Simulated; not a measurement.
## Quasiparticle gap of C3N4 (graphitic carbon nitride, triazine, flat)

Wanted: the gap of C3N4 (graphitic carbon nitride, triazine, flat) with a many-body correction, and the time that it takes.

Program: an electronic-structure code. Level of theory: PBE, then G0W0 on it, plane waves, PAW. Results are calculated unless marked as measured.

Most raw output is cut from this account.

In doubt: masses and optical values from hybrid runs of this build are listed as unsure (in some of the runs), which bears on the screening that GW takes from such a start.

## Step 1: Starting point

The cell holds 7 atoms: 3 C and 4 N. Its edges and angles: a = 4.780 Å, b = 4.780 Å, c = 27.200 Å, α = 90.0°, β = 90.0°, γ = 120.0°. Vacuum lies along c.

As a file:

```
C N
1.0
     4.78000    0.00000    0.00000
    -2.39000    4.13960    0.00000
     0.00000    0.00000   27.20000
C N
3 4
Direct
  0.16667 0.83333 0.50000
  0.66667 0.33333 0.50000
  0.66667 0.83333 0.50000
  0.33333 0.16667 0.50000
  0.33333 0.66667 0.50000
  0.83333 0.16667 0.50000
  0.83333 0.66667 0.50000
```

The start is a generated structure, not a measured one. The Coulomb interaction is cut off across the vacuum.

## Step 2: Relaxing the structure

The structure is relaxed first.

This step: DFT, PBE, plane waves, PAW; PAW set soft_1.

The input, input.yaml:

```yaml
crystal:
  lattice:
    - [4.78, 0.0, 0.0]
    - [-2.39, 4.1396014301, 0.0]
    - [0.0, 0.0, 27.2]
  atoms:
    - { symbol: C, position: [0.1666666667, 0.8333333333, 0.5] }
    - { symbol: C, position: [0.6666666667, 0.3333333333, 0.5] }
    - { symbol: C, position: [0.6666666667, 0.8333333333, 0.5] }
    - { symbol: "N", position: [0.3333333333, 0.1666666667, 0.5] }
    - { symbol: "N", position: [0.3333333333, 0.6666666667, 0.5] }
    - { symbol: "N", position: [0.8333333333, 0.1666666667, 0.5] }
    - { symbol: "N", position: [0.8333333333, 0.6666666667, 0.5] }
  periodic: [true, true, false]
kpoints:
  mp_grid: { grid: [6, 6, 1] }
hamiltonian:
  xc: pbe
  pseudopotentials: { kind: paw, paw: { folder: soft_1 } }
scf:
  occupations: { method: fermi_dirac, width: 0.02 }
relax:
  f_tol: 0.01
  max_steps: 100
  cell: {}
output:
  write_density: true
  write_potential: true
  elf: true
  volumetric_format: npy
```

Launch:

```bash
$ dft run input.yaml --threads 4 --pin off --max-ram 17510MiB --backend cpu --events-out ev --progress --plain --runs-dir out
```

Elapsed: 15 s, on 4 threads of Arm Neoverse V1, shared host; peak memory 0.71 GiB; 54 s of CPU time.

Relaxation path:

```tsv
step	energy less that of the first step (eV)	largest force component (eV/Å)	volume (Å³)
1	0.0000	6.6114	538.21
2	-0.7027	2.7804	534.77
3	-0.8584	0.1431	536.17
4	-0.8593	0.1088	539.39
5	-0.8600	0.0172	538.52
6	-0.8600	0.0004	538.59
7*	-0.8601	0.0004	538.59
```

Relaxation steps marked * repeat the geometry before them on a plane-wave basis chosen anew for their cell, so energy and pressure can jump there.

The run keeps the 12 symmetry operations that it works with, so distortions that break them were not tested.

```tsv
cell as run	before	after	change
a (Å)	4.780	4.782	+0.0 %
b (Å)	4.780	4.782	+0.0 %
```

The atoms that moved most (Å, along periodic axes as changes of fractional coordinates times the final cell, across vacuum about the mean position):

```tsv
atom	dx	dy	dz	length
C3	-0.071	0.041	0.000	0.082
C1	0.071	0.041	0.000	0.082
C2	0.000	-0.082	0.000	0.082
N6	-0.025	-0.014	0.000	0.029
N4	0.025	-0.014	0.000	0.029
N5	0.000	0.029	0.000	0.029
```

The program's warnings for this run: xc potential rough in thin density.

## Step 3: Bands along the symmetry lines

Levels along a band path and on the mesh show where this functional puts the band edges.

The cell differs from the one that the last finished run ended in (c 27.200 → 23.200 Å).

The input, input.yaml:

```yaml
crystal:
  lattice:
    - [4.7816677628, 0.0, 0.0]
    - [-2.3908338814, 4.141045755, 0.0]
    - [0.0, 0.0, 23.2]
  atoms:
    - { symbol: C, position: [0.1865246384, 0.8432623192, 0.5] }
    - { symbol: C, position: [0.6567376808, 0.3134753616, 0.5] }
    - { symbol: C, position: [0.6567376808, 0.8432623192, 0.5] }
    - { symbol: "N", position: [0.3368037031, 0.1631962969, 0.5] }
    - { symbol: "N", position: [0.3368037031, 0.6736074062, 0.5] }
    - { symbol: "N", position: [0.8263925938, 0.1631962969, 0.5] }
    - { symbol: "N", position: [0.8333333333, 0.6666666667, 0.5] }
  periodic: [true, true, false]
kpoints:
  mp_grid: { grid: [6, 6, 1] }
  band_path:
    path:
      - [0, 0, 0]
      - [0.5, 0, 0]
      - [0.3333333333333, 0.3333333333333, 0]
      - [0, 0, 0]
    npoints: 10
hamiltonian:
  xc: pbe
  pseudopotentials: { kind: paw, paw: { folder: soft_1 } }
scf:
  occupations: { method: fermi_dirac, width: 0.02 }
  n_extra_bands: 6
output:
  eigenvalues: true
  forces: true
  stress: true
  write_density: true
  write_potential: true
  elf: true
  volumetric_format: npy
```

It took 6 s on 4 threads; peak memory 0.66 GiB.

This step gave:

```yaml
filled_bands: 16
gap: 1.639 eV
valence_top_at: Γ
conduction_bottom_at: Γ
least_direct_gap: 1.639 eV
cell_height: 23.20 Å
thickness_between_outer_atoms: 0 Å
ionisation_potential_top_face: 4.516 eV
electron_affinity_top_face: 2.877 eV
```

Over mesh and path the gap is 1.639 eV, direct, at k = Γ. The program's warnings for this run: xc potential rough in thin density.

The electronic bands at the labelled points (eV, zero at the top of the highest nominally filled band):

```tsv
point	band 13	band 14	band 15	band 16	band 17	band 18	band 19	band 20
Γ	-3.64	-2.65	0.00	0.00	1.64	1.64	3.59	4.31
halfway	-3.76	-2.27	-1.15	-0.22	2.01	2.64	4.13	4.85
M	-3.87	-3.04	-2.19	-0.44	2.40	3.80	5.43	5.94
halfway	-4.07	-3.03	-1.91	-0.75	2.17	4.18	5.65	6.10
K	-3.46	-3.41	-1.69	-1.07	2.02	4.55	6.14	6.31
halfway	-3.90	-2.14	-1.37	-0.39	1.99	3.00	4.30	5.03
Γ	-3.64	-2.65	0.00	0.00	1.64	1.64	3.59	4.31
```

ELF in the ca plane at fractional y = 0.163, with atoms of N within 0.2 Å of it. It is the smooth field of the valence electrons, not physical close to the nuclei.

Ten even steps from '0' (0.00) to '9' (0.89), each cell a mean:
```
00000000000000000025899996200000000000000000
00000000000000000136874686310000000000000000
00000000000000000025752575200000000000000000
00000000000000000013688863100000000000000000
00000000000000000002567752000000000000000000
00000000000000000002466642000000000000000000
00000000000000000013688863100000000000000000
00000000000000000024764674200000000000000000
00000000000000000136862586310000000000000000
00000000000000000026898996310000000000000000
00000000000000000013688863100000000000000000
00000000000000000000112110000000000000000000
00000000000000000001356541000000000000000000
```
Columns run along c (16.0 Å, from fractional 0.16 to 0.84 of the cell), rows up along a (4.8 Å). Atoms in or near the plane, at fractional coordinates: N at (0.50, 0.34), N at (0.50, 0.83).

Valence density in the ca plane at fractional y = 0.163, with atoms of N within 0.2 Å of it. It is the smooth field of the valence electrons, not physical close to the nuclei.

Ten steps, logarithmic in the rise over the least value, from '0' (0.0 e/Å³) to '9' (3.7 e/Å³), each cell a mean:
```
00000000000000000012578853100000000000000000
00000000000000000013699963100000000000000000
00000000000000000013699963100000000000000000
00000000000000000013589863100000000000000000
00000000000000000012567753100000000000000000
00000000000000000012467652100000000000000000
00000000000000000013578753100000000000000000
00000000000000000013689963100000000000000000
00000000000000000013699973100000000000000000
00000000000000000013589863100000000000000000
00000000000000000002466642000000000000000000
00000000000000000001234321000000000000000000
00000000000000000001345531000000000000000000
```
Columns run along c (16.0 Å, from fractional 0.16 to 0.84 of the cell), rows up along a (4.8 Å). Atoms in or near the plane, at fractional coordinates: N at (0.50, 0.34), N at (0.50, 0.83).

## Step 4: G0W0 on the 3×3×1 mesh

G0W0 replaces the xc potential by a self-energy built once from the orbitals of the start. Levels are corrected in the window of bands that the input names, at points of the mesh.

This step: G0W0 on PBE, plane waves, PAW; PAW set soft_1.

input.yaml, the sections that differ from step 3:

```yaml
kpoints:
  mp_grid: { grid: [3, 3, 1] }
scf:
  occupations: { method: fixed }
  convergence: { dr2_threshold: 1.0e-10 }
gw:
  n_empty_bands: 546
  ecut_chi: 65.0
  qp_bands: [v2, c2]
  qp_kpoints: band_edges
  screening: { model: contour_deformation }
# crystal, hamiltonian: as in step 3
# output: removed
```

The job ended after 1.8 min (4 threads; peak memory 4.6 GiB; 6.8 min of CPU time).

This step gave:

* bands summed: 562
* plane waves in the screening matrix: 553
* q-points in the mesh: 9
* G0W0 gap over the corrected points: 4.208 eV
* k of the valence top: 0, 0, 0
* k of the conduction bottom: 0, 0, 0
* starting gap on the mesh: 1.638 eV
* Z at the valence top: 0.7551
* Z at the conduction bottom: 0.7800
* least direct G0W0 gap over the corrected points: 4.208 eV

Over all 3 irreducible mesh points the G0W0 gap is 4.208 eV, direct, at k = Γ. The PBE gap of this run on the mesh is 1.638 eV. The two states that bound the G0W0 gap lie that far apart at the start, so the correction of the gap is 4.208 − 1.638 = +2.570 eV. The start of this run differs from the step before in mesh (6×6×1 and 3×3×1). The program marks 2 of the 12 corrected levels as in doubt (energies apart, Σc rises), neither edge state among them.

Labels follow the order of the start: v1 is the top filled band, c1 the lowest empty one; levels that stay degenerate share a row, the window can cut a multiplet, doubted levels are not marked in this list, bands outside the window were not corrected, and the list may be a part of the corrected levels. Levels before and after the correction, in eV, zero at the valence-band top of each column:

```tsv
	conduction bottom	valence top
Kohn-Sham	1.64	0.00
G0W0	4.21	0.00
```

```tsv
	level	occupation	energy (eV)
Kohn-Sham	Γ v2-v1	2	0.000
Kohn-Sham	Γ c1-c2	0	1.638
G0W0	Γ v2-v1	2	0.000
G0W0	Γ c1-c2	0	4.208
```

The parts of the quasiparticle energy for the two states that bound the G0W0 gap, in eV on the run's own scale (QP = start + Σx + Σc − Vxc, with Σc at the quasiparticle energy):

```tsv
edge	k	band	start	Σx	Σc	Vxc	Z	QP
valence top	Γ	15	−4.516	−24.338	4.043	−19.488	0.755	−5.323
conduction bottom	Γ	17	−2.878	−10.388	−3.179	−15.331	0.780	−1.115
```

## Step 5: Side by side

Each gap is the least one over the points named; times are wall times on shared hosts, not benchmarks. A G0W0 time includes the run's own self-consistent start. Rows marked * are further runs, not shown as steps, whose inputs differ from the G0W0 step on the same start in the columns given; solver thresholds can differ too. Rows marked ? have an edge level that the program doubts.

```tsv
level	mesh	files, cutoff	bands summed, screening	points	gap (eV)	valence top	conduction bottom	least direct gap (eV)	time
PBE	6×6×1	soft_1 PAW, 420 eV	-	mesh and path	1.639	Γ	Γ	1.639	6 s
G0W0@PBE*?	3×3×1	soft_1 PAW, 420 eV	105, 19.5 eV	all 3 irreducible mesh points	4.994	Γ	Γ	4.994	8.6 s
G0W0@PBE*?	3×3×1	soft_1 PAW, 420 eV	270, 39 eV	all 3 irreducible mesh points	4.384	Γ	Γ	4.384	31 s
G0W0@PBE	3×3×1	soft_1 PAW, 420 eV	562, 65 eV	all 3 irreducible mesh points	4.208	Γ	Γ	4.208	1.8 min
G0W0@PBE*	3×3×1	soft_1 PAW, 420 eV	1020, 97.5 eV	all 3 irreducible mesh points	4.178	Γ	Γ	4.178	6.2 min
G0W0@PBE*	6×6×1	soft_1 PAW, 420 eV	270, 39 eV	6 of 7 irreducible mesh points	4.385	Γ	Γ	4.385	1.8 min
```

## Step 6: What came out

```
PBE gap over mesh and path                      : 1.639 eV, direct, at k = Γ
G0W0@PBE gap over all 3 irreducible mesh points : 4.208 eV, direct, at k = Γ
GW settings                                     : 3×3×1 mesh, 546 empty bands, screening to 65 eV, PAW set soft_1 files
known limits                                    : finite bands, screening cutoff and k mesh; no spin-orbit coupling in G0W0; screening cutoff under 40 eV in some runs
```

Over all 3 irreducible mesh points the G0W0 gap is 4.208 eV, direct, at k = Γ. The PBE gap of this run on the mesh is 1.638 eV. The two states that bound the G0W0 gap lie that far apart at the start, so the correction of the gap is 4.208 − 1.638 = +2.570 eV. The valence state moves by −5.323 − (−4.516) = −0.807 eV and the conduction state by −1.115 − (−2.878) = +1.763 eV, on the run's own scale; how far single levels stand from their limit in bands is not shown. Both edges that PBE shows over mesh and path lie at k points where levels were corrected. Levels at other points were not corrected, so a lower G0W0 gap elsewhere in the zone is not ruled out. From 105 bands and 19.5 eV to 1020 bands and 97.5 eV the gap moves by 4.178 − 4.994 = −0.816 eV (rung by rung 4.994, 4.384, 4.208, 4.178 eV); bands and screening cutoff rise together, so their parts are not told apart. An edge row is in doubt in the run with 270 bands, so no limit is drawn and it is not known. With the 6×6×1 mesh in place of the 3×3×1 mesh and all else as in the G0W0@PBE row with 270 bands, the gap differs by 4.385 − 4.384 = +0.001 eV, and that of the start by 1.639 − 1.638 = +0.001 eV. The program doubts an edge level of G0W0@PBE with 270 bands (3×3×1, soft_1 PAW). G0W0 on other starts in this series, not shown as steps and not all at these settings: 5.247 eV on HSE06 (3×3×1, soft_1 PAW, 270 bands, 39 eV). For the G0W0 step: the program marks 2 of the 12 corrected levels as in doubt (energies apart, Σc rises), neither edge state among them. The G0W0 runs are scalar-relativistic. G0W0 is shown with one set of atomic data (soft_1 PAW), so the error from the files is not known here. A screening cutoff under 40 eV is crude: G0W0@PBE with 105 bands at 19.5 eV and G0W0@PBE with 270 bands at 39 eV.

[Paths, hosts, dates, memory and timing lines, banners, echoed tables and standing remarks are left out of the program output.]

[Logs are printed without paths, hosts, clocks, repeated set-up lines and the standing remarks that a program may print on its own settings, such as how far it seeks lower states.]

[Runs of the session that timed out or met a known fault of the program may be left out.]

[Cells called generated may have been cut or substituted from an entry of the Crystallography Open Database or the Materials Project.]

[Hosts, paths, dates, database ids (printed as entryN), source tags and the programs' standing remarks are cut or masked in the printed files.]
